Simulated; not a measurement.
# From PBE to G0W0: SnSe2 (1T monolayer), part 2 of 2

Aim: the quasiparticle gap of SnSe2 (1T monolayer), starting from PBE.

PBE, then G0W0 on it, plane waves, PAW. Known limits of the many-body steps: not at the basis limit; coarse mesh for a sheet; no spin-orbit coupling.

So far. Step 2 (Bands along the symmetry lines): The gap is indirect, with the least direct gap 0.31 eV higher. Step 3 (G0W0 on the 6×6×1 mesh): The gap on the mesh goes from 0.80 eV to 1.73 eV, a correction of +0.94 eV. Between the two edge states, bare exchange in place of the xc potential would open the gap by 5.09 eV, and correlation takes back 4.15 eV.

## Step 3: G0W0 on the 6×6×1 mesh (continued)

Level of this step: G0W0 on PBE, plane waves, PAW; PAW set soft_1.

Limits: finite bands, cutoff and mesh; coarse mesh for a sheet; no spin-orbit coupling. v1 is the top filled band, c1 the lowest empty one. The levels before and after the correction (eV, zero at the valence-band top of each column):

```csv
,conduction bottom,valence top
Kohn-Sham,0.80,0.00
G0W0,1.73,0.00
```

|  | level | occupation | energy (eV) |
| --- | --- | --- | --- |
| Kohn-Sham | (0 0.167 0) v2 | 2 | -0.857 |
| Kohn-Sham | (0 0.167 0) v1 | 2 | 0.000 |
| Kohn-Sham | (0 0.167 0) c1 | 0 | 2.167 |
| Kohn-Sham | (0 0.167 0) c2 | 0 | 3.824 |
| Kohn-Sham | (0 -0.5 0) v2 | 2 | -0.646 |
| Kohn-Sham | (0 -0.5 0) v1 | 2 | -0.305 |
| Kohn-Sham | (0 -0.5 0) c1 | 0 | 0.798 |
| Kohn-Sham | (0 -0.5 0) c2 | 0 | 4.096 |
| G0W0 | (0 0.167 0) v2 | 2 | -0.954 |
| G0W0 | (0 0.167 0) v1 | 2 | 0.000 |
| G0W0 | (0 0.167 0) c1 | 0 | 3.193 |
| G0W0 | (0 0.167 0) c2 | 0 | 4.788 |
| G0W0 | (0 -0.5 0) v2 | 2 | -0.726 |
| G0W0 | (0 -0.5 0) v1 | 2 | -0.324 |
| G0W0 | (0 -0.5 0) c1 | 0 | 1.735 |
| G0W0 | (0 -0.5 0) c2 | 0 | 5.055 |

The parts of the quasiparticle energy at the two band edges (eV; QP = start + Σx + Σc − Vxc):

```
 run               edge  start      Σx     Σc     Vxc     Z     QP
G0W0        valence top  -6.05  -17.38   1.45  -15.37  0.71  -6.61
G0W0  conduction bottom  -5.26  -10.68  -2.70  -13.76  0.74  -4.88
```

The mesh misses an edge: the PBE gap is 0.80 eV on it and 0.79 eV over path and its own mesh together. Taking the shift of +0.94 eV as rigid gives 1.73 eV for the zone.

## Step 4: What spin-orbit coupling does to the gap

Spin-orbit coupling can split or shift the edges; a non-collinear run measures by how much.

This step: DFT, PBE with spin-orbit coupling, plane waves, PAW; PAW set soft_1.

input.yaml

```yaml
crystal:
  lattice:
    - [3.8693422625, 0.0, 0.0]
    - [-1.9346711312, 3.3509486952, 0.0]
    - [0.0, 0.0, 29.6]
  atoms:
    - { symbol: Sn, position: [0.0, 0.0, 0.5] }
    - { symbol: Se, position: [0.3333333333, 0.6666666667, 0.553855976] }
    - { symbol: Se, position: [0.6666666667, 0.3333333333, 0.446144024] }
  periodic: [true, true, false]
kpoints:
  mp_grid: { grid: [9, 9, 1] }
  band_path:
    path:
      - [0, 0, 0]
      - [0.5, 0, 0]
      - [0.3333333333333, 0.3333333333333, 0]
      - [0, 0, 0]
    npoints: 10
hamiltonian:
  xc: pbe
  pseudopotentials: { kind: paw_fr, paw: { folder: soft_1 } }
scf:
  occupations: { method: fermi_dirac, width: 0.02 }
  n_extra_bands: 10
magnetization:
  noncollinear: true
  spin_orbit: true
output:
  eigenvalues: true
```

Command:

```console
$ dft run input.yaml --threads 4 --pin off --max-ram 17510MiB --backend cpu --events-out ev --progress --plain --runs-dir out
```

Numbers of over 12 decimals in the logs are rounded to 6 here.

The program printed:

```text
[...]
non-collinear run that drives no moment, with spin-orbit: no starting moment large enough to seed its density (crystal.atoms[].spin), no starting occupations that ask for one, no magnetisation constraint and no magnetic field, so the semilocal B_xc is pinned to zero
Crystal: 3 atoms, lattice volume = 383.793 Å³
Basis set: ecut = 420 eV, 7587 PW (Γ)
Bands: 56, of which v1, the nominal top of the filled ones, is band 46 counted from 1 (45 counted from 0)
Symmetry: 12 space group operations + 12 with time reversal
[...]
k-points: 12 of 81
Projection manifold: j_resolved (fully-relativistic pseudo-atomic orbitals)
[...]
SCF iter   1: F=—  HF=-16966.231976 eV  |F-HF|=—  |Δ(HF+E_count)|=         —  Δρ=1.34e-2  dr2=1.04e0  dr2_m=0.00e0 (ungated)  ethr=2.27e-3  |M|=0.00e0 ∫|m|=0.00e0 μB  |m|>n=0.0e0 m-floor=0.0e0 τ_xc=0.0e0  β_m=0.30  ⟨swp⟩=1.1  Hψ=2675  notcnv=0
[...]
spin=Noncollinear: Resta preconditioning applied to the charge; magnetization (m_x, m_y, m_z) channels mix plain (no charge-response kernel on spin).
SCF iter   2: F=—  HF=-16965.999421 eV  |F-HF|=—  |Δ(HF+E_count)|=   2.33e-1  Δρ=8.07e-3  dr2=2.61e-1  dr2_m=0.00e0 (ungated)  ethr=2.27e-3  |M|=0.00e0 ∫|m|=0.00e0 μB  |m|>n=0.0e0 m-floor=0.0e0 τ_xc=0.0e0  β_m=0.43  ⟨swp⟩=3.2  Hψ=492  notcnv=0
[...]
SCF iter   8: F=-16965.955794 eV  HF=-16965.955794 eV  |F-HF|=2.75e-9  |Δ(HF+E_count)|=   4.74e-7  Δρ=1.68e-6  dr2=9.77e-9  dr2_m=0.00e0 (ungated)  ethr=2.17e-10  |M|=0.00e0 ∫|m|=0.00e0 μB  |m|>n=0.0e0 m-floor=0.0e0 τ_xc=0.0e0  ⟨swp⟩=16.3  Hψ=1617  notcnv=0
SCF 1 converged in 8 iterations: F = -16965.955794 eV  dr2 = 9.77e-9
[...]
SCF converged after 8 iterations
Magnetization: |M| = 0.0000 μB,  M = (+0.0000, +0.0000, +0.0000) μB
Absolute magnetization: 0.0000 μB (∫|m|)
  site 0: m = (+0.0000, +0.0000, +0.0000) μB, |m| = 0.0000 μB  (R = 1.13 Å)
  site 1: m = (+0.0000, +0.0000, +0.0000) μB, |m| = 0.0000 μB  (R = 1.13 Å)
  site 2: m = (+0.0000, +0.0000, +0.0000) μB, |m| = 0.0000 μB  (R = 1.13 Å)
Free energy (F): -16965.955794 eV
[...]
Internal energy: -16965.955794 eV  (E = F + TS)
E sigma→0 (E₀):  -16965.955794 eV
Fermi energy:    -5.603901 eV
[...]
--- Band table (eV; the first three rows and the last of 12) ---
  k-point 0: bands = [... 42 lower, -6.2793, -6.2793, -5.9997, -5.9997, -4.5315, -4.5315, -3.0400, -3.0400, ... 6 higher]
  k-point 1: bands = [... 42 lower, -6.6423, -6.6423, -6.0358, -6.0358, -4.0000, -4.0000, -2.4454, -2.4454, ... 6 higher]
  k-point 2: bands = [... 42 lower, -6.8499, -6.8499, -6.0930, -6.0930, -4.0797, -4.0797, -2.0998, -2.0998, ... 6 higher]
  k-point 11: bands = [... 42 lower, -6.8637, -6.8637, -6.7911, -6.7911, -4.2350, -4.2350, -0.8770, -0.8770, ... 6 higher]
  ° read free of the cell's end (the report's vacuum.weakly_bound_levels)
```

Wall time 43 s (4 threads of Arm Neoverse V1, shared host); peak memory 1.6 GiB.

This step gave:

```yaml
filled_bands: 46
gap: 0.7576 eV
valence_top_at: Γ
conduction_bottom_at: M
least_direct_gap: 1.085 eV
cell_height: 29.60 Å
thickness_between_outer_atoms: 3.188 Å
ionisation_potential_top_face: 6.000 eV
electron_affinity_top_face: 5.242 eV
```

The gap stands −0.03 eV against PBE, and the valence top moves to Γ.

With spin-orbit coupling the PBE gap goes from 0.790 eV to 0.758 eV, a change of −0.033 eV, read at the same corners and edge points and on the mesh. Added to the G0W0 gap, 1.727 eV (1.735 eV on the mesh, less 0.007 eV for edges off it), it gives 1.695 eV.

## Step 5: Summary of results

```yaml
pbe_gap: 0.79 eV, indirect
g0w0_gap_on_the_mesh: 1.73 eV, from k = (0.000, 0.167, 0.000) to k = (0.000, -0.500, 0.000)
g0w0_gap_over_the_zone_rigid_shift: 1.73 eV
with_the_spin_orbit_change: 1.69 eV
gw_settings: 6×6×1 mesh, 744 empty bands, screening to 90 eV, PAW set soft_1 files
known_limits: not at the basis limit; coarse mesh for a sheet
```

**Reading.** G0W0 changes the gap by +0.94 eV, from 0.80 eV to 1.73 eV on the mesh: the valence edge shifts by −0.56 eV and the conduction edge by +0.38 eV on the run's own scale; in a sheet such absolute shifts are far from their band limit. Z is 0.71 and 0.74 at the edges, as usual for well-defined quasiparticles. The GW step took 9.3 min, about 162 times the 3.4 s of the PBE step. Bands and cutoff are finite, so the gap is not at the basis limit. The miss can reach some tenths of an eV and take either sign; the mesh is an error of its own. The coupling also moves a band edge to another k point, so its change of the gap does not carry over to G0W0 exactly. The mesh in the plane is coarse for a sheet; gap and any exciton binding can still move on denser ones.

[Paths, hosts, dates, memory and timing lines, banners, echoed tables and standing remarks are left out of the program output.]

[Logs are printed without paths, hosts, clocks, repeated set-up lines and the standing remarks that a program may print on its own settings, such as how far it seeks lower states.]

[Runs of the session that timed out or met a known fault of the program may be left out.]

[Cells called generated may have been cut or substituted from an entry of the Crystallography Open Database or the Materials Project.]

[Hosts, paths, dates, database ids (printed as entryN), source tags and the programs' standing remarks are cut or masked in the printed files.]
